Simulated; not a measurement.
## Na chain started as a dimerised line: period, moment and channels by functional

How many channels does the Na chain started as a dimerised line carry, and how sure is the answer?

Main program and level: unnamed code; DFT PBE, plane waves, PAW; relaxation of a chain's period, in the first sound run; inputs show where later runs differ.

Most raw output is cut from this account.

In doubt: warnings of the run leave room for a lower electronic state (steps 2, 6), so energies may not be the lowest and differences between runs may mislead.

## (1) Set-up

The cell holds 2 atoms: 2 Na. Cell: a = 12.000 Å, b = 12.000 Å, c = 6.308 Å, α = 90.0°, β = 90.0°, γ = 90.0°. Vacuum lies along a and b. The structure's axis is c.

## (2) Relaxing the period, level PBE, cutoff 420 eV

Band widths follow the bond lengths, so the chain is relaxed first. The atoms and the third cell vector are free; the box across stays fixed as vacuum. Moments are seeded so that a magnetic state can form if it lies lower. A Fermi-Dirac smearing is set since the result may be a metal. The pressure printed is a third of the stress's trace over the whole box, vacuum included; only the stress along the axis is relaxed.

input.yaml

```yaml
crystal:
  lattice:
    - [12.0, 0.0, 0.0]
    - [0.0, 12.0, 0.0]
    - [0.0, 0.0, 6.308]
  atoms:
    - { symbol: Na, position: [0.5, 0.5, 0.0], spin: 0.5 }
    - { symbol: Na, position: [0.5, 0.5, 0.45], spin: 0.5 }
magnetization:
  spin_polarized: true
kpoints:
  mp_grid: { grid: [1, 1, 13] }
scf:
  occupations: { method: fermi_dirac, width: 0.05 }
hamiltonian:
  xc: pbe
relax:
  cell: { fix: [a, b, alpha, beta, gamma] }
  max_steps: 60
```

Started as:

```sh
> dft run input.yaml --threads 4 --pin off --max-ram 16384MiB --backend cpu --events-out ev --progress --plain --runs-dir out
```

The job ended after 32 s (4 threads of Arm Neoverse V1, shared host; peak memory 0.97 GiB).

The steps of the relaxation:

| step | energy less that of the first step (eV) | largest force component (eV/Å) | pressure (GPa) | volume (Å³) |
| --- | --- | --- | --- | --- |
| 1 | 0.0000 | 0.4375 | 0.07 | 908.35 |
| 2 | -0.0256 | 0.3417 | 0.06 | 911.33 |
| 3 | -0.0824 | 0.0130 | 0.02 | 935.63 |
| 4 | -0.0862 | 0.0018 | 0.00 | 952.03 |
| 5 | -0.0865 | 0.0029 | 0.00 | 958.38 |
| 6* | -0.0866 | 0.0029 | 0.00 | 958.38 |

Relaxation steps marked * repeat the geometry before them on a plane-wave basis chosen anew for their cell, so energy and pressure can jump there.

The run keeps the 16 symmetry operations that it works with, so distortions that break them were not tested.

| cell as run | before | after | change |
| --- | --- | --- | --- |
| c (Å) | 6.308 | 6.655 | +5.5 % |

The atoms that moved most (Å, along periodic axes as changes of fractional coordinates times the final cell, across vacuum about the mean position):

| atom | dx | dy | dz | length |
| --- | --- | --- | --- | --- |
| Na1 | 0.000 | 0.000 | -0.168 | 0.168 |
| Na2 | 0.000 | 0.000 | 0.168 | 0.168 |

Final coordinates:

```cif
data_structure
_symmetry_space_group_name_H-M 'P 1'
_symmetry_Int_Tables_number 1
_cell_length_a 12.0000
_cell_length_b 12.0000
_cell_length_c 6.6554
_cell_angle_alpha 90.000
_cell_angle_beta 90.000
_cell_angle_gamma 90.000
_cell_volume 958.38
loop_
_atom_site_label
_atom_site_type_symbol
_atom_site_fract_x
_atom_site_fract_y
_atom_site_fract_z
_atom_site_occupancy
Na1 Na 0.50000 0.50000 0.97471 1
Na2 Na 0.50000 0.50000 0.47529 1
```

Numbers from this step:

```yaml
energy_at_zero_smearing: -2971.6418 eV
cell_length_along_the_wire: 6.655 Å
```

The cell's length comes to 6.655 Å with no moment. The two atoms stand evenly on a line, so the true period is half of it.

## (3) Bands of the perfect wire, level PBE, functional PBE

This step: DFT PBE, plane waves, PAW; channels and complex bands of a perfect chain.

At the relaxed period the Bloch states of the perfect chain are found at each energy: those that move forward count the open channels, and those that decay describe how a disturbance dies away inside the wire itself. An energy step of 0.035 eV is under the 0.039 eV that the program asks for its thermal average at 300 K.

input.yaml

```yaml
crystal:
  lattice:
    - [12.0, 0.0, 0.0]
    - [0.0, 12.0, 0.0]
    - [0.0, 0.0, 6.6553981507]
  atoms:
    - { symbol: Na, position: [0.5, 0.5, 0.97471389] }
    - { symbol: Na, position: [0.5, 0.5, 0.47528611] }
kpoints:
  mp_grid: { grid: [1, 1, 13] }
  band_path: { path: ["Γ", Z], npoints: 60 }
scf:
  occupations: { method: fermi_dirac, width: 0.05 }
hamiltonian:
  xc: pbe
output:
  transmission:
    e_range: [-2, 2]
    de: 0.035
    kmesh: [1, 1]
    reduced_basis: true
    leads: [[0, 0]]
  dos: { projected: true, e_range: [-6, 4] }
  write_potential: true
  write_density: true
  volumetric_format: npy
  elf: true
```

It took 2.8 min on 4 threads; peak memory 1.1 GiB.

This step gave:

```yaml
channels_at_the_energy_nearest_the_fermi_level_one_spin: 1
conductance_of_the_lead_as_this_run_defines_it: 0.9810 G₀
band_gap: 0 eV
```

Open channels of the lead, one spin against energy, zero at the Fermi level:

energy (eV), open channels of the lead, one spin and a bar:
```
   -0.915       0.00 
   -0.810       1.00 ##########
   -0.705       1.00 ##########
   -0.600       1.00 ##########
   -0.495       1.00 ##########
   -0.390       1.00 ##########
   -0.285       1.00 ##########
   -0.215       1.00 ##########
   -0.110       1.00 ##########
   -0.005       1.00 ##########
    0.100       1.00 ##########
    0.205       1.00 ##########
    0.310       1.00 ##########
    0.415       1.00 ##########
    0.485       1.00 ##########
    0.590       1.00 ##########
    0.695       1.00 ##########
    0.800       1.00 ##########
    0.905       1.00 ##########
    1.010       1.00 ##########
    1.115       1.00 ##########
    1.185       1.00 ##########
    1.290       1.00 ##########
    1.395       1.00 ##########
    1.500       1.00 ##########
    1.605       3.00 ##############################
    1.710       3.00 ##############################
    1.815       3.00 ##############################
    1.885       3.00 ##############################
```

The slowest values at each energy, most degenerate partners merged, listed up to 1.5 1/Å. The Im kz of the slowest decaying states by energy, zero at the Fermi level:

| energy (eV) | decay 1 (Å⁻¹) | decay 2 (Å⁻¹) | decay 3 (Å⁻¹) | decay 4 (Å⁻¹) |
| --- | --- | --- | --- | --- |
| -2.000 | 0.535 | 0.986 | 1.08 | 1.15 |
| -1.790 | 0.484 | 0.957 | 1.06 | 1.12 |
| -1.615 | 0.436 | 0.932 | 1.04 | 1.10 |
| -1.405 | 0.371 | 0.901 | 1.01 | 1.07 |
| -1.195 | 0.290 | 0.868 | 0.982 | 1.05 |
| -0.985 | 0.176 | 0.835 | 0.954 | 1.02 |
| -0.810 | 0.806 | 0.930 | 1.000 | 1.07 |
| -0.600 | 0.770 | 0.901 | 0.972 | 1.05 |
| -0.390 | 0.732 | 0.870 | 0.943 | 1.02 |
| -0.215 | 0.699 | 0.844 | 0.918 | 0.996 |
| -0.005 | 0.657 | 0.811 | 0.888 | 0.968 |
| 0.205 | 0.612 | 0.777 | 0.856 | 0.939 |
| 0.415 | 0.564 | 0.741 | 0.823 | 0.909 |
| 0.590 | 0.520 | 0.710 | 0.795 | 0.883 |
| 0.800 | 0.462 | 0.670 | 0.759 | 0.852 |
| 1.010 | 0.396 | 0.628 | 0.722 | 0.819 |
| 1.185 | 0.331 | 0.591 | 0.690 | 0.790 |
| 1.395 | 0.229 | 0.543 | 0.648 | 0.754 |
| 1.605 | 0.489 | 0.604 | 0.717 | 0.775 |
| 1.815 | 0.430 | 0.557 | 0.677 | 0.738 |

Electronic bands along the path, in eV, zero at the Fermi level:

| point | band 9 | band 10 | band 11 | band 12 | band 13 |
| --- | --- | --- | --- | --- | --- |
| Γ | -0.87 | 1.59 | 1.59 | 2.13 | 2.52 |
| halfway | -0.65 | 1.04 | 1.79 | 1.79 | 2.73 |
| Z | -0.01 | 0.00 | 2.41 | 2.41 | 2.41 |

Valence density in the ca plane at fractional y = 0.500, with atoms of Na within 0.2 Å of it. It is the smooth field of the valence electrons, not physical close to the nuclei.

Ten steps, logarithmic in the rise over the least value, from '_' (0 e/Å³) to '@' (16 e/Å³), each cell a mean:
```
______________________________________
______________________________________
______________________________________
______________________________________
______________________________________
______________________________________
______________________________________
______________________________________
______________________________________
______________________________________
++::__________::++**==..________..--**
@@++..______..++@@@@%%--________--##@@
%%==..______..==%%@@**::________::**%%
::..__________..::--..____________..--
______________________________________
______________________________________
______________________________________
______________________________________
______________________________________
______________________________________
______________________________________
______________________________________
______________________________________
______________________________________
```
Columns run along c (6.7 Å), rows up along a (12.0 Å). Atoms in or near the plane, at fractional coordinates: Na at (0.97, 0.50), Na at (0.48, 0.50).

ELF in the ca plane at fractional y = 0.500, with atoms of Na within 0.2 Å of it. It is the smooth field of the valence electrons, not physical close to the nuclei.

Ten even steps from '0' (0.00) to '9' (0.95), each cell a mean:
```
0000000000000000000
0000000000000000000
0000000000000000000
0000000000000000000
1111111111111111111
4444444444444444444
7777777777777777777
7889998877889999887
3579998533468999643
0027983000015995100
4203840245311671135
4511621553530450353
5412720455520550255
2104951023102782013
0148995200137997310
5789998755689999865
7888888877888888887
6666666666666666666
3333333333333333333
1111111111111111111
0000000000000000000
0000000000000000000
0000000000000000000
0000000000000000000
```
Columns run along c (6.7 Å), rows up along a (12.0 Å). Atoms in or near the plane, at fractional coordinates: Na at (0.97, 0.50), Na at (0.48, 0.50).

Electrostatic potential energy in the ca plane at fractional y = 0.500, with atoms of Na within 0.2 Å of it. With pseudopotentials it is smooth inside the atoms' cores, unlike the true potential.

Values in eV, 13 rows by 16 columns, each cell a mean:
```
  0   0   0   0   0   0   0   0   0   0   0   0   0   0   0   0
  0   0   0   0   0   0   0   0   0   0   0   0   0   0   0   0
  0   0   0   0   0   0   0   0   0   0   0   0   0   0   0   0
  0   0   0   0   0   0   0   0   0   0   0   0   0   0   0   0
 -1  -1   0   0   0   0  -1  -1  -1  -1   0   0   0   0  -1  -1
-12  -6  -3  -1  -2  -4  -8 -14 -12  -6  -3  -1  -2  -4  -8 -14
-25 -16  -5  -2  -3  -7 -21 -26 -25 -16  -5  -2  -3  -7 -21 -26
 -8  -4  -2  -1  -1  -3  -5  -9  -8  -4  -2  -1  -1  -3  -5  -9
 -1   0   0   0   0   0   0  -1  -1   0   0   0   0   0   0  -1
  0   0   0   0   0   0   0   0   0   0   0   0   0   0   0   0
  0   0   0   0   0   0   0   0   0   0   0   0   0   0   0   0
  0   0   0   0   0   0   0   0   0   0   0   0   0   0   0   0
  0   0   0   0   0   0   0   0   0   0   0   0   0   0   0   0
```
Columns run along c (6.7 Å; values clipped at the 3rd and 97th percentile), rows up along a (12.0 Å). Atoms in or near the plane, at fractional coordinates: Na at (0.97, 0.50), Na at (0.48, 0.50).

By hand: the program gives 5.2784 × 10^13 S/m² over the cell's cross-section of 144.00 Å² = 1.440 × 10^-18 m², so one cell conducts 7.601 × 10^-5 S. Divided by G0 = 2e²/h = 7.748 × 10^-5 S this is 0.981 G0, a resistance of 13.2 kΩ.

At the computed energy nearest the Fermi level there are 1 channel a spin, and the thermal average gives 0.981 G₀. The count is the same at every computed energy within 0.15 eV, so the program's average must see a gap or band edge narrower than the energy step.

## (4) The relaxed wire

This step: DFT LDA, plane waves, PAW; relaxation of a chain's period.

The relaxation is repeated under another functional. LDA has no gradient terms and tends to overbind, so it marks the short end of the likely bond lengths.

input.yaml

```yaml
crystal:
  lattice:
    - [12.0, 0.0, 0.0]
    - [0.0, 12.0, 0.0]
    - [0.0, 0.0, 6.308]
  atoms:
    - { symbol: Na, position: [0.5, 0.5, 0.0], spin: 0.5 }
    - { symbol: Na, position: [0.5, 0.5, 0.45], spin: 0.5 }
magnetization:
  spin_polarized: true
kpoints:
  mp_grid: { grid: [1, 1, 13] }
scf:
  occupations: { method: fermi_dirac, width: 0.05 }
hamiltonian:
  xc: lda
relax:
  cell: { fix: [a, b, alpha, beta, gamma] }
  max_steps: 60
```

Elapsed: 20 s, on 4 threads; peak memory 0.85 GiB.

Relaxation path:

| step | energy less that of the first step (eV) | largest force component (eV/Å) | pressure (GPa) | volume (Å³) |
| --- | --- | --- | --- | --- |
| 1 | 0.0000 | 0.3826 | 0.04 | 908.35 |
| 2 | -0.0187 | 0.3073 | 0.03 | 908.65 |
| 3 | -0.0570 | 0.0456 | 0.01 | 910.03 |
| 4 | -0.0598 | 0.0017 | 0.00 | 920.20 |
| 5* | -0.0598 | 0.0017 | 0.00 | 920.20 |

Relaxation steps marked * repeat the geometry before them on a plane-wave basis chosen anew for their cell, so energy and pressure can jump there.

Forces are held to the 16 operations that the run works with; a distortion that breaks them can't arise in this run.

| cell as run | before | after | change |
| --- | --- | --- | --- |
| c (Å) | 6.308 | 6.390 | +1.3 % |

The atoms that moved most (Å, along periodic axes as changes of fractional coordinates times the final cell, across vacuum about the mean position):

| atom | dx | dy | dz | length |
| --- | --- | --- | --- | --- |
| Na1 | 0.000 | 0.000 | -0.159 | 0.159 |
| Na2 | 0.000 | 0.000 | 0.159 | 0.159 |

Final coordinates:

```xyz
2
Lattice="12.0000 0.0000 0.0000 0.0000 12.0000 0.0000 0.0000 0.0000 6.3903" Properties=species:S:1:pos:R:3
Na    6.0000    6.0000   -0.1589
Na    6.0000    6.0000    3.0345
```

The cell's length comes to 6.390 Å, -4.0 % against the first run, with no moment. The two atoms stand evenly on a line, so the true period is half of it.

## (5) Bands of the perfect wire, level LDA, functional LDA

This step: DFT LDA, plane waves, PAW; channels and complex bands of a perfect chain.

The channels are counted again under LDA, at the period that it gave.

input.yaml

```yaml
crystal:
  lattice:
    - [12.0, 0.0, 0.0]
    - [0.0, 12.0, 0.0]
    - [0.0, 0.0, 6.3902901804]
  atoms:
    - { symbol: Na, position: [0.5, 0.5, 0.975141506] }
    - { symbol: Na, position: [0.5, 0.5, 0.474858494] }
kpoints:
  mp_grid: { grid: [1, 1, 13] }
  band_path: { path: ["Γ", Z], npoints: 60 }
scf:
  occupations: { method: fermi_dirac, width: 0.05 }
hamiltonian:
  xc: lda
output:
  transmission:
    e_range: [-2, 2]
    de: 0.035
    kmesh: [1, 1]
    reduced_basis: true
    leads: [[0, 0]]
  dos: { projected: true, e_range: [-6, 4] }
```

It took 1.7 min on 4 threads; peak memory 0.99 GiB.

At the computed energy nearest the Fermi level there are 1 channel a spin, and the thermal average gives 0.992 G₀.

## (6) Relaxation of atoms and period

This step: DFT PBEsol, plane waves, PAW; relaxation of a chain's period.

The relaxation is repeated under another functional. PBEsol weakens PBE's gradient terms and usually lands between LDA and PBE.

input.yaml

```yaml
crystal:
  lattice:
    - [12.0, 0.0, 0.0]
    - [0.0, 12.0, 0.0]
    - [0.0, 0.0, 6.308]
  atoms:
    - { symbol: Na, position: [0.5, 0.5, 0.0], spin: 0.5 }
    - { symbol: Na, position: [0.5, 0.5, 0.45], spin: 0.5 }
magnetization:
  spin_polarized: true
kpoints:
  mp_grid: { grid: [1, 1, 13] }
scf:
  occupations: { method: fermi_dirac, width: 0.05 }
hamiltonian:
  xc: pbesol
relax:
  cell: { fix: [a, b, alpha, beta, gamma] }
  max_steps: 60
```

The job ended after 31 s (4 threads; peak memory 0.97 GiB).

Relaxation path:

| step | energy less that of the first step (eV) | largest force component (eV/Å) | pressure (GPa) | volume (Å³) |
| --- | --- | --- | --- | --- |
| 1 | 0.0000 | 0.4335 | 0.06 | 908.35 |
| 2 | -0.0249 | 0.3394 | 0.05 | 911.03 |
| 3 | -0.0791 | 0.0193 | 0.02 | 931.84 |
| 4 | -0.0834 | 0.0022 | 0.00 | 948.79 |
| 5 | -0.0838 | 0.0041 | 0.00 | 955.51 |
| 6* | -0.0838 | 0.0041 | 0.00 | 955.51 |

Relaxation steps marked * repeat the geometry before them on a plane-wave basis chosen anew for their cell, so energy and pressure can jump there.

Forces are held to the 16 operations that the run works with; a distortion that breaks them can't arise in this run.

| cell as run | before | after | change |
| --- | --- | --- | --- |
| c (Å) | 6.308 | 6.636 | +5.2 % |

The atoms that moved most (Å, along periodic axes as changes of fractional coordinates times the final cell, across vacuum about the mean position):

| atom | dx | dy | dz | length |
| --- | --- | --- | --- | --- |
| Na1 | 0.000 | 0.000 | -0.169 | 0.169 |
| Na2 | 0.000 | 0.000 | 0.169 | 0.169 |

The relaxed structure:

```
Na
1.0
    12.00000    0.00000    0.00000
     0.00000   12.00000    0.00000
     0.00000    0.00000    6.63550
Na
2
Direct
  0.50000 0.50000 0.97460
  0.50000 0.50000 0.47540
```

The cell's length comes to 6.636 Å, -0.3 % against the first run, with no moment. The two atoms stand evenly on a line, so the true period is half of it.

## (7) The wire at its relaxed period, level PBEsol, functional PBEsol

This step: DFT PBEsol, plane waves, PAW; channels and complex bands of a perfect chain.

The channels are counted again under PBEsol, at the period that it gave.

input.yaml

```yaml
crystal:
  lattice:
    - [12.0, 0.0, 0.0]
    - [0.0, 12.0, 0.0]
    - [0.0, 0.0, 6.6355035144]
  atoms:
    - { symbol: Na, position: [0.5, 0.5, 0.974601255] }
    - { symbol: Na, position: [0.5, 0.5, 0.475398745] }
kpoints:
  mp_grid: { grid: [1, 1, 13] }
  band_path: { path: ["Γ", Z], npoints: 60 }
scf:
  occupations: { method: fermi_dirac, width: 0.05 }
hamiltonian:
  xc: pbesol
output:
  transmission:
    e_range: [-2, 2]
    de: 0.035
    kmesh: [1, 1]
    reduced_basis: true
    leads: [[0, 0]]
  dos: { projected: true, e_range: [-6, 4] }
```

Run time: 2.9 min. Hardware: 4 threads; peak memory 1.1 GiB.

Table of open channels of the lead, one spin by energy, zero at the Fermi level:

energy (eV), open channels of the lead, one spin and a bar:
```
   -0.915       0.00 
   -0.810       1.00 ##########
   -0.705       1.00 ##########
   -0.600       1.00 ##########
   -0.495       1.00 ##########
   -0.390       1.00 ##########
   -0.285       1.00 ##########
   -0.215       1.00 ##########
   -0.110       1.00 ##########
   -0.005       1.00 ##########
    0.100       1.00 ##########
    0.205       1.00 ##########
    0.310       1.00 ##########
    0.415       1.00 ##########
    0.485       1.00 ##########
    0.590       1.00 ##########
    0.695       1.00 ##########
    0.800       1.00 ##########
    0.905       1.00 ##########
    1.010       1.00 ##########
    1.115       1.00 ##########
    1.185       1.00 ##########
    1.290       1.00 ##########
    1.395       1.00 ##########
    1.500       1.00 ##########
    1.605       3.00 ##############################
    1.710       3.00 ##############################
    1.815       3.00 ##############################
    1.885       3.00 ##############################
```

At the computed energy nearest the Fermi level there are 1 channel a spin, and the thermal average gives 0.973 G₀. The count is the same at every computed energy within 0.15 eV, so the program's average must see a gap or band edge narrower than the energy step.

## (8) Comparing the runs

Times are for 4 threads of Arm Neoverse V1, shared host. The series side by side:

| no. | level | conductance of the lead as this run defines it (G₀) | time | memory (GiB) |
| --- | --- | --- | --- | --- |
| 1 | PBE | 0.9810 | 2.8 min | 1.1 |
| 2 | LDA | 0.9920 | 1.7 min | 0.99 |
| 3 | PBEsol | 0.9730 | 2.9 min | 1.1 |

The runs together. Table of open channels of the lead by energy, zero at the Fermi level:

| energy (eV) | PBE | LDA | PBEsol |
| --- | --- | --- | --- |
| -2.00 | 0 | 0 | 0 |
| -1.90 | 0 | 0 | 0 |
| -1.79 | 0 | 0 | 0 |
| -1.69 | 0 | 0 | 0 |
| -1.58 | 0 | 0 | 0 |
| -1.48 | 0 | 0 | 0 |
| -1.37 | 0 | 0 | 0 |
| -1.23 | 0 | 0 | 0 |
| -1.12 | 0 | 0 | 0 |
| -1.02 | 0 | 0 | 0 |
| -0.92 | 0 | 1 | 0 |
| -0.81 | 1 | 1 | 1 |
| -0.70 | 1 | 1 | 1 |
| -0.60 | 1 | 1 | 1 |
| -0.49 | 1 | 1 | 1 |
| -0.39 | 1 | 1 | 1 |
| -0.28 | 1 | 1 | 1 |
| -0.18 | 1 | 1 | 1 |
| -0.07 | 1 | 1 | 1 |
| -0.01 | 1 | 1 | 1 |
| 0.07 | 1 | 1 | 1 |
| 0.17 | 1 | 1 | 1 |
| 0.28 | 1 | 1 | 1 |
| 0.38 | 1 | 1 | 1 |
| 0.48 | 1 | 1 | 1 |
| 0.59 | 1 | 1 | 1 |
| 0.69 | 1 | 1 | 1 |
| 0.80 | 1 | 1 | 1 |
| 0.91 | 1 | 1 | 1 |
| 1.01 | 1 | 1 | 1 |
| 1.11 | 1 | 1 | 1 |
| 1.22 | 1 | 1 | 1 |
| 1.36 | 1 | 1 | 1 |
| 1.47 | 1 | 1 | 1 |
| 1.57 | 1 | 1 | 3 |
| 1.68 | 3 | 3 | 3 |
| 1.78 | 3 | 3 | 3 |
| 1.89 | 3 | 3 | 3 |
| 1.99 | 3 | 3 | 3 |

(Continued in part 2 of 2.)

[Logs are printed without paths, hosts, clocks, repeated set-up lines and the standing remarks that a program may print on its own settings, such as how far it seeks lower states.]

[Hosts, paths, dates, database ids (printed as entryN), source tags and the programs' standing remarks are cut or masked in the printed files.]
